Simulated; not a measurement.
# A defect in a wire: zigzag graphene nanoribbon (N = 4, H edges), Al in place of one edge or surface C, part 4 of 5

Wanted: the relaxed defect and the transmission past it, beside the channels of the perfect wire.

DFT PBE, plane waves, PAW; relaxation of a wire's period (the session's first sound run).

So far, conductance of the lead as this run defines it (G₀): step 3 (the wire at its relaxed period) 1.1e-4.

## (4) Relaxation of the scattering region (continued)

Level of this step: DFT PBE, plane waves, PAW; relaxation of a junction in a wire, ends held.

The steps of the relaxation:

| step | energy less that of the first step (eV) | largest force component (eV/Å) |
| --- | --- | --- |
| 1 | 0.0000 | 16.7113 |
| 2 | -4.8189 | 7.0621 |
| 3 | -6.8309 | 3.3575 |
| 4 | -7.6578 | 1.9172 |
| 5 | -8.1624 | 1.0512 |
| 6 | -8.5004 | 0.4433 |
| 7 | -8.6502 | 0.2249 |
| 8 | -8.6887 | 0.1152 |
| 9 | -8.7204 | 0.0972 |
| 10 | -8.7541 | 0.1540 |
| 11 | -8.8001 | 0.1043 |
| 12 | -8.8410 | 0.1184 |
| 13 | -8.8684 | 0.2007 |
| 14 | -8.8831 | 0.0528 |
| 15 | -8.8832 | 0.0524 |
| 16 | -8.8840 | 0.0992 |
| 17 | -8.8861 | 0.0283 |
| 18 | -8.8861 | 0.0282 |

The atoms that moved most (Å):

| atom | dx | dy | dz | length |
| --- | --- | --- | --- | --- |
| H41 | -0.881 | 1.669 | -0.058 | 1.888 |
| H51 | 0.083 | 0.993 | 0.247 | 1.027 |
| C47 | 0.048 | 0.967 | 0.213 | 0.991 |
| Al42 | -0.455 | 0.697 | 0.005 | 0.832 |
| C52 | 0.051 | 0.725 | 0.147 | 0.741 |
| C48 | -0.017 | 0.560 | 0.053 | 0.563 |
| C37 | -0.049 | 0.420 | -0.099 | 0.434 |
| C43 | -0.054 | 0.406 | 0.011 | 0.409 |

This step gave:

| Item | Value |
| --- | --- |
| energy at zero smearing | -18632.0369 eV |
| total moment | -0.9860 μB |
| absolute moment | 4.257 μB |

The largest force component on a free atom ends at 0.028 eV/Å, under the limit of 0.06. Al ends nearest to H at 1.59 Å, C at 1.88 Å and C at 1.89 Å. 3 atoms of the wire itself, hydrogen apart, moved by over 0.45 Å, up to 0.99 Å.

## (5) Transmission between the leads

This step: DFT PBE, plane waves, PAW; transmission of a junction in a wire.

The cell is now read as a scatterer between two semi-infinite leads, named by two sites one period apart. The scattering states in its self-consistent potential are matched to the leads' states at each energy. One point across is taken, as for a wire in vacuum.

Contents of input.yaml:

```yaml
crystal:
  lattice:
    - [16.24, 0.0, 0.0]
    - [0.0, 7.0, 0.0]
    - [0.0, 0.0, 22.166834406]
  atoms:
    - { symbol: H, position: [0.214197928, 0.5, -1.0e-10] }
    - { symbol: C, position: [0.281445845, 0.5, -1.0e-10], spin: 0.16 }
    - { symbol: C, position: [0.45579989, 0.5, -1.0e-10] }
    - { symbol: C, position: [0.544200086, 0.5, -1.0e-10] }
    - { symbol: C, position: [0.718554163, 0.5, -1.0e-10], spin: -0.16 }
    - { symbol: H, position: [0.78580209, 0.5, -1.0e-10] }
    - { symbol: C, position: [0.323388449, 0.5, 0.0555555559], spin: -0.07 }
    - { symbol: C, position: [0.412357164, 0.5, 0.0555555559], spin: 0.08 }
    - { symbol: C, position: [0.587642825, 0.5, 0.0555555559], spin: -0.08 }
    - { symbol: C, position: [0.676611558, 0.5, 0.0555555559], spin: 0.07 }
    - { symbol: H, position: [0.214197928, 0.5, 0.1111111109] }
    - { symbol: C, position: [0.281445845, 0.5, 0.1111111109], spin: 0.16 }
    - { symbol: C, position: [0.45579989, 0.5, 0.1111111109] }
    - { symbol: C, position: [0.544200086, 0.5, 0.1111111109] }
    - { symbol: C, position: [0.718554163, 0.5, 0.1111111109], spin: -0.16 }
    - { symbol: H, position: [0.78580209, 0.5, 0.1111111109] }
    - { symbol: C, position: [0.323388449, 0.5, 0.1666666669], spin: -0.07 }
    - { symbol: C, position: [0.412357164, 0.5, 0.1666666669], spin: 0.08 }
    - { symbol: C, position: [0.587642825, 0.5, 0.1666666669], spin: -0.08 }
    - { symbol: C, position: [0.676611558, 0.5, 0.1666666669], spin: 0.07 }
    - { symbol: H, position: [0.214197928, 0.5, 0.2222222219] }
    - { symbol: C, position: [0.281445845, 0.5, 0.2222222219], spin: 0.16 }
    - { symbol: C, position: [0.45579989, 0.5, 0.2222222219] }
    - { symbol: C, position: [0.544200086, 0.5, 0.2222222219] }
    - { symbol: C, position: [0.718554163, 0.5, 0.2222222219], spin: -0.16 }
    - { symbol: H, position: [0.78580209, 0.5, 0.2222222219] }
    - { symbol: C, position: [0.323388449, 0.5, 0.2777777779], spin: -0.07 }
    - { symbol: C, position: [0.412357164, 0.5, 0.2777777779], spin: 0.08 }
    - { symbol: C, position: [0.587642825, 0.5, 0.2777777779], spin: -0.08 }
    - { symbol: C, position: [0.676611558, 0.5, 0.2777777779], spin: 0.07 }
    - { symbol: H, position: [0.2127135714, 0.5379784899, 0.328512106] }
    - { symbol: C, position: [0.2800161887, 0.5284675184, 0.331393757] }
    - { symbol: C, position: [0.4547489238, 0.5163127307, 0.333651383] }
    - { symbol: C, position: [0.5432436334, 0.5108140006, 0.3333966668] }
    - { symbol: C, position: [0.7172896816, 0.501455092, 0.3338714652], spin: -0.13 }
    - { symbol: H, position: [0.7845907717, 0.4984590909, 0.3347673381] }
    - { symbol: C, position: [0.3203862239, 0.5599349629, 0.3844286643] }
    - { symbol: C, position: [0.4092605985, 0.5461504706, 0.3882408944] }
    - { symbol: C, position: [0.5854153472, 0.5175269881, 0.389220999], spin: -0.06 }
    - { symbol: C, position: [0.6744970137, 0.508211909, 0.3891374721], spin: 0.06 }
    - { symbol: H, position: [0.1599256769, 0.7383737522, 0.441828279] }
    - { symbol: Al, position: [0.2534578978, 0.6710282647, 0.444651526] }
    - { symbol: C, position: [0.4525003474, 0.5579567893, 0.4449468077] }
    - { symbol: C, position: [0.5409426797, 0.5329398485, 0.4446813866] }
    - { symbol: C, position: [0.7166557633, 0.5072815148, 0.444513661], spin: -0.14 }
    - { symbol: H, position: [0.7838981776, 0.5001806962, 0.4444907116] }
    - { symbol: C, position: [0.3263680211, 0.6381107053, 0.5096292091] }
    - { symbol: C, position: [0.4112920352, 0.5799811621, 0.5023795813] }
    - { symbol: C, position: [0.5857407328, 0.5244520505, 0.500001915], spin: -0.06 }
    - { symbol: C, position: [0.6746589619, 0.5119219165, 0.4999361805], spin: 0.06 }
    - { symbol: H, position: [0.2193303897, 0.6419239951, 0.5667119416] }
    - { symbol: C, position: [0.2845623717, 0.6035032096, 0.5621682039] }
    - { symbol: C, position: [0.4556115822, 0.5411879419, 0.5563385257] }
    - { symbol: C, position: [0.5435127803, 0.5223267707, 0.5558391873] }
    - { symbol: C, position: [0.7173109129, 0.5048631064, 0.5552036025], spin: -0.13 }
    - { symbol: H, position: [0.7845851408, 0.4995677002, 0.5544898123] }
    - { symbol: C, position: [0.3245928469, 0.5314957938, 0.6138311728] }
    - { symbol: C, position: [0.412607169, 0.5221870729, 0.6119079451] }
    - { symbol: C, position: [0.5873599915, 0.5066503951, 0.6111355587], spin: -0.07 }
    - { symbol: C, position: [0.6762824408, 0.503279066, 0.6111143521], spin: 0.06 }
    - { symbol: H, position: [0.214197928, 0.5, 0.6666666669] }
    - { symbol: C, position: [0.281445845, 0.5, 0.6666666669], spin: 0.16 }
    - { symbol: C, position: [0.45579989, 0.5, 0.6666666669] }
    - { symbol: C, position: [0.544200086, 0.5, 0.6666666669] }
    - { symbol: C, position: [0.718554163, 0.5, 0.6666666669], spin: -0.16 }
    - { symbol: H, position: [0.78580209, 0.5, 0.6666666669] }
    - { symbol: C, position: [0.323388449, 0.5, 0.7222222219], spin: -0.07 }
    - { symbol: C, position: [0.412357164, 0.5, 0.7222222219], spin: 0.08 }
    - { symbol: C, position: [0.587642825, 0.5, 0.7222222219], spin: -0.08 }
    - { symbol: C, position: [0.676611558, 0.5, 0.7222222219], spin: 0.07 }
    - { symbol: H, position: [0.214197928, 0.5, 0.7777777779] }
    - { symbol: C, position: [0.281445845, 0.5, 0.7777777779], spin: 0.16 }
    - { symbol: C, position: [0.45579989, 0.5, 0.7777777779] }
    - { symbol: C, position: [0.544200086, 0.5, 0.7777777779] }
    - { symbol: C, position: [0.718554163, 0.5, 0.7777777779], spin: -0.16 }
    - { symbol: H, position: [0.78580209, 0.5, 0.7777777779] }
    - { symbol: C, position: [0.323388449, 0.5, 0.8333333329], spin: -0.07 }
    - { symbol: C, position: [0.412357164, 0.5, 0.8333333329], spin: 0.08 }
    - { symbol: C, position: [0.587642825, 0.5, 0.8333333329], spin: -0.08 }
    - { symbol: C, position: [0.676611558, 0.5, 0.8333333329], spin: 0.07 }
    - { symbol: H, position: [0.214197928, 0.5, 0.8888888889] }
    - { symbol: C, position: [0.281445845, 0.5, 0.8888888889], spin: 0.16 }
    - { symbol: C, position: [0.45579989, 0.5, 0.8888888889] }
    - { symbol: C, position: [0.544200086, 0.5, 0.8888888889] }
    - { symbol: C, position: [0.718554163, 0.5, 0.8888888889], spin: -0.16 }
    - { symbol: H, position: [0.78580209, 0.5, 0.8888888889] }
    - { symbol: C, position: [0.323388449, 0.5, 0.9444444444], spin: -0.07 }
    - { symbol: C, position: [0.412357164, 0.5, 0.9444444444], spin: 0.08 }
    - { symbol: C, position: [0.587642825, 0.5, 0.9444444444], spin: -0.08 }
    - { symbol: C, position: [0.676611558, 0.5, 0.9444444444], spin: 0.07 }
magnetization:
  spin_polarized: true
kpoints:
  mp_grid: { grid: [1, 1, 4] }
scf:
  occupations: { method: fermi_dirac, width: 0.05 }
hamiltonian:
  xc: pbe
output:
  transmission:
    e_range: [-1.26, 1.26]
    de: 0.035
    kmesh: [1, 1]
    reduced_basis: true
    leads: [[81, 1]]
  dos: { projected: true, e_range: [-4, 3] }
  write_potential: true
  write_density: true
  volumetric_format: npy
  elf: true
basis:
  ecutwfc: "350 eV"
```

On the command line:

```bash
$ dft run input.yaml --threads 8 --pin off --max-ram 16384MiB --backend cpu --events-out ev --progress --plain --runs-dir out
```

Numbers of over 12 decimals in the logs are rounded to 6 here.

The log of the run:

```text
[...]
Crystal: 90 atoms, lattice volume = 2519.926 Å³
Basis set: ecut = 350 eV, 37487 PW (Γ)
Bands: 245, of which v1, the nominal top of the filled ones, is band 153 counted from 1 (152 counted from 0)
Symmetry: 1 space group operations
[...]
k-points: 3 of 4 (time reversal used)
[...]
Starting moments: Σ|m| = 4.49 μB on 45 of 90 sites
[...]
SCF iter   1: F=—  HF=-18684.672162 eV  |F-HF|=—  |Δ(HF+E_count)|=         —  Δρ=3.60e-2 (↑3.60e-2 ↓3.59e-2)  dr2=1.34e2  dr2_m=6.92e-2  M=-0.638 μB ∫|m|=2.645 μB  β_m=0.30  ethr=3.10e-3  ⟨swp⟩=7.0  Hψ=7506  notcnv=0  defer=239
[...]
SCF iter  26: F=-18632.086633 eV  HF=-18632.086633 eV  |F-HF|=3.05e-9  |Δ(HF+E_count)|=  7.64e-10  Δρ=1.37e-7 (↑1.25e-7 ↓1.37e-7)  dr2=3.50e-9  dr2_m=2.99e-10  M=-1.004 μB ∫|m|=5.352 μB  ethr=4.35e-12  ⟨swp⟩=2.0  Hψ=2400  notcnv=0
SCF 1 converged in 26 iterations: F = -18632.086633 eV  dr2 = 3.50e-9
[...]
transmission: 10 of 72 steps passed
transmission: 16 of 72 steps passed
[...]
transmission: 72 of 72 steps passed
WARN: The output density's exchange-correlation potential varies sharply where the density is thin. Do not read a vacuum level from v_tot or v_xc, or from such a field of the output density. On a cell that repeats whose density bears no net charge and no dipole along the vacuum's axis use v_es (v_loc + v_h of the components); under efield.dipole_correction with no amplitude use v_es + v_field, which holds any externa [...]
Second SCF, for the conductance: iteration 1, dr2 6.991e-6 eV
Second SCF, for the conductance: iteration 2, dr2 1.452e-6 eV
Second SCF, for the conductance: iteration 3, dr2 3.998e-6 eV
Second SCF, for the conductance: iteration 4, dr2 1.084e-5 eV
Second SCF, for the conductance: iteration 5, dr2 6.878e-7 eV
Second SCF, for the conductance: iteration 6, dr2 4.057e-7 eV
Second SCF, for the conductance: iteration 7, dr2 1.513e-7 eV
Second SCF, for the conductance: iteration 8, dr2 4.711e-8 eV
Second SCF, for the conductance: iteration 9, dr2 1.395e-8 eV
Second SCF, for the conductance: iteration 10, dr2 1.151e-8 eV
transmission: 8 of 72 steps passed
transmission: 16 of 72 steps passed
[...]
transmission: 72 of 72 steps passed
SCF converged after 26 iterations
Magnetization: -1.0042 μB (151.9979 up, 153.0021 down)
Absolute magnetization: 5.3524 μB (∫|ρ↑−ρ↓|, with the PAW one-centre terms)
[...]
Per-site moments (μB) at R_I (Å): [(-0.00193284, 0.450494), (0.050264, 0.450494), (-0.013623, 0.585447), (0.012753, 0.585447), (-0.051693, 0.450494), (0.00200941, 0.450494), (-0.018968, 0.580517), (0.017453, 0.585447), (-0.025796, 0.585447), (0.022086, 0.580517), (-0.00159277, 0.450494), (0.041367, 0.450494), (-0.013224, 0.585447), (0.013715, 0.585447), (-0.050759, 0.450494), (0.00197551, 0.450494), (-0.014985, 0.580 [...]
Free energy (F): -18632.086633 eV
[...]
Internal energy: -18632.077770 eV  (E = F + TS)
E sigma→0 (E₀):  -18632.082202 eV
Entropy (-TS):   -0.008863 eV (-0.098 meV/atom)
Fermi energy:    -1.037110 eV
[...]
--- Band table (eV; the first three rows and the last of 6) ---
  k-point 0 ↑: bands = [... 149 lower, -1.9060, -1.7977, -1.2984, -0.7484, -0.7396, -0.2778, 0.0913, 0.4655, ... 88 higher]
  k-point 1 ↑: bands = [... 149 lower, -2.1582, -1.5481, -1.2726, -0.7538, -0.7373, -0.4236, 0.0891, 0.5565, ... 88 higher]
  k-point 2 ↑: bands = [... 149 lower, -2.3668, -1.3523, -1.2977, -0.7443, -0.7123, -0.5901, 0.0691, 0.7453, ... 88 higher]
  k-point 2 ↓: bands = [... 149 lower, -2.3994, -1.4390, -1.3851, -1.2858, -0.7134, -0.6764, 0.0964, 0.6928, ... 88 higher]
--- Transmission ---
  basis      : 825 plane waves across, 36 finite elements along
  points     : 1, standing for a mesh of 1 x 1
[...]
crystal 0  : C8H2, at the sites [81, 1], period 2.4630 Å, over 14.78 Å; its Hamiltonian steps by up to 26.4 meV: too much for a lead, lay more layers or, if its atoms are ordered, name the step of that order
[...]
filled         : 7.9 meV over the level at which it is neutral
    channels       : 0.000000e0 up, 0.000000e0 down
[...]
slowest decay  : 0.0683 /Å at (0.0000, 0.0000)
  junction   : crystal 0 to crystal 0, 1.15 to 20.85 Å
    transmission   : 0.000000e0 up, 0.000000e0 down
    conductance    : 5.5798e9 S/m² at 300 K (5.6823e9 on every other energy)
    error estimate : 1.8 % from the energy spacing and 87.2 % from band edges of the leads and from resonances (wavevectors taken as independent; lower de), 183.1 % from the steps of its leads' Hamiltonians or their offsets (lay more layers), 11.2 % from the distance to neutral
    resistance     : 6.0936e1 Ω µm² beyond half of each lead's own
```

It took 67 min on 8 threads of Arm Neoverse V2, shared host; peak memory 12 GiB; 8.1 h of CPU time.

Numbers from this step:

```yaml
energy_at_zero_smearing: -18632.0822 eV
total_moment: -1.004 μB
absolute_moment: 5.352 μB
transmission_at_the_energy_nearest_the_fermi_level_spin_up: 0
transmission_at_the_energy_nearest_the_fermi_level_spin_down: 0
step_of_the_lead_s_hamiltonian: 26.4 meV
slowest_decay_in_the_lead_at_the_energy_nearest_the_fermi_level: 0.0683 Å⁻¹
conductance_of_the_junction: 8.19e-5 G₀
```

The transmission by energy, zero at the Fermi level:

| energy (eV) | spin up | spin down |
| --- | --- | --- |
| -1.190 | 0.865 | 0.811 |
| -1.085 | 0.886 | 0.826 |
| -1.015 | 0.898 | 0.833 |
| -0.910 | 0.913 | 0.840 |
| -0.805 | 0.927 | 0.845 |
| -0.700 | 0.941 | 0.848 |
| -0.595 | 0.957 | 0.849 |
| -0.490 | 0.974 | 0.848 |
| -0.385 | 0.999 | 1.73 |
| -0.350 | 1.04 | 1.80 |
| -0.315 | 1.05 | 1.79 |
| -0.210 | 0 | 0 |
| -0.105 | 0 | 0 |
| 0.000 | 0 | 0 |
| 0.105 | 0 | 0 |
| 0.210 | 0 | 0 |
| 0.280 | 0.988 | 1.06 |
| 0.315 | 0.945 | 0.989 |
| 0.385 | 0.795 | 0.963 |
| 0.490 | 0.684 | 0.918 |
| 0.595 | 0.583 | 0.863 |
| 0.700 | 0.468 | 0.788 |
| 0.805 | 0.332 | 0.678 |
| 0.910 | 0.183 | 0.514 |
| 1.015 | 0.0524 | 0.291 |
| 1.085 | 0.00514 | 0.133 |
| 1.190 | 0.0325 | 7.8e-4 |

The open channels of the lead by energy, zero at the Fermi level:

| energy (eV) | spin up | spin down |
| --- | --- | --- |
| -1.26 | 1 | 1 |
| -1.19 | 1 | 1 |
| -1.12 | 1 | 1 |
| -1.05 | 1 | 1 |
| -0.98 | 1 | 1 |
| -0.91 | 1 | 1 |
| -0.84 | 1 | 1 |
| -0.77 | 1 | 1 |
| -0.70 | 1 | 1 |
| -0.63 | 1 | 1 |
| -0.59 | 1 | 1 |
| -0.53 | 1 | 1 |
| -0.46 | 1 | 1 |
| -0.39 | 2 | 2 |
| -0.32 | 2 | 2 |
| -0.24 | 0 | 0 |
| -0.17 | 0 | 0 |
| -0.10 | 0 | 0 |
| -0.04 | 0 | 0 |
| 0.00 | 0 | 0 |
| 0.04 | 0 | 0 |
| 0.10 | 0 | 0 |
| 0.17 | 0 | 0 |
| 0.24 | 0 | 0 |
| 0.32 | 1 | 1 |
| 0.39 | 1 | 1 |
| 0.46 | 1 | 1 |
| 0.53 | 1 | 1 |
| 0.59 | 1 | 1 |
| 0.63 | 1 | 1 |
| 0.70 | 1 | 1 |
| 0.77 | 1 | 1 |
| 0.84 | 1 | 1 |
| 0.91 | 1 | 1 |
| 0.98 | 1 | 1 |
| 1.05 | 1 | 1 |
| 1.12 | 1 | 1 |
| 1.19 | 1 | 1 |
| 1.26 | 1 | 1 |

(Part 4 of 5 ends here.)

[Logs are printed without paths, hosts, clocks, repeated set-up lines and the standing remarks that a program may print on its own settings, such as how far it seeks lower states.]

[Hosts, paths, dates, database ids (printed as entryN), source tags and the programs' standing remarks are cut or masked in the printed files.]
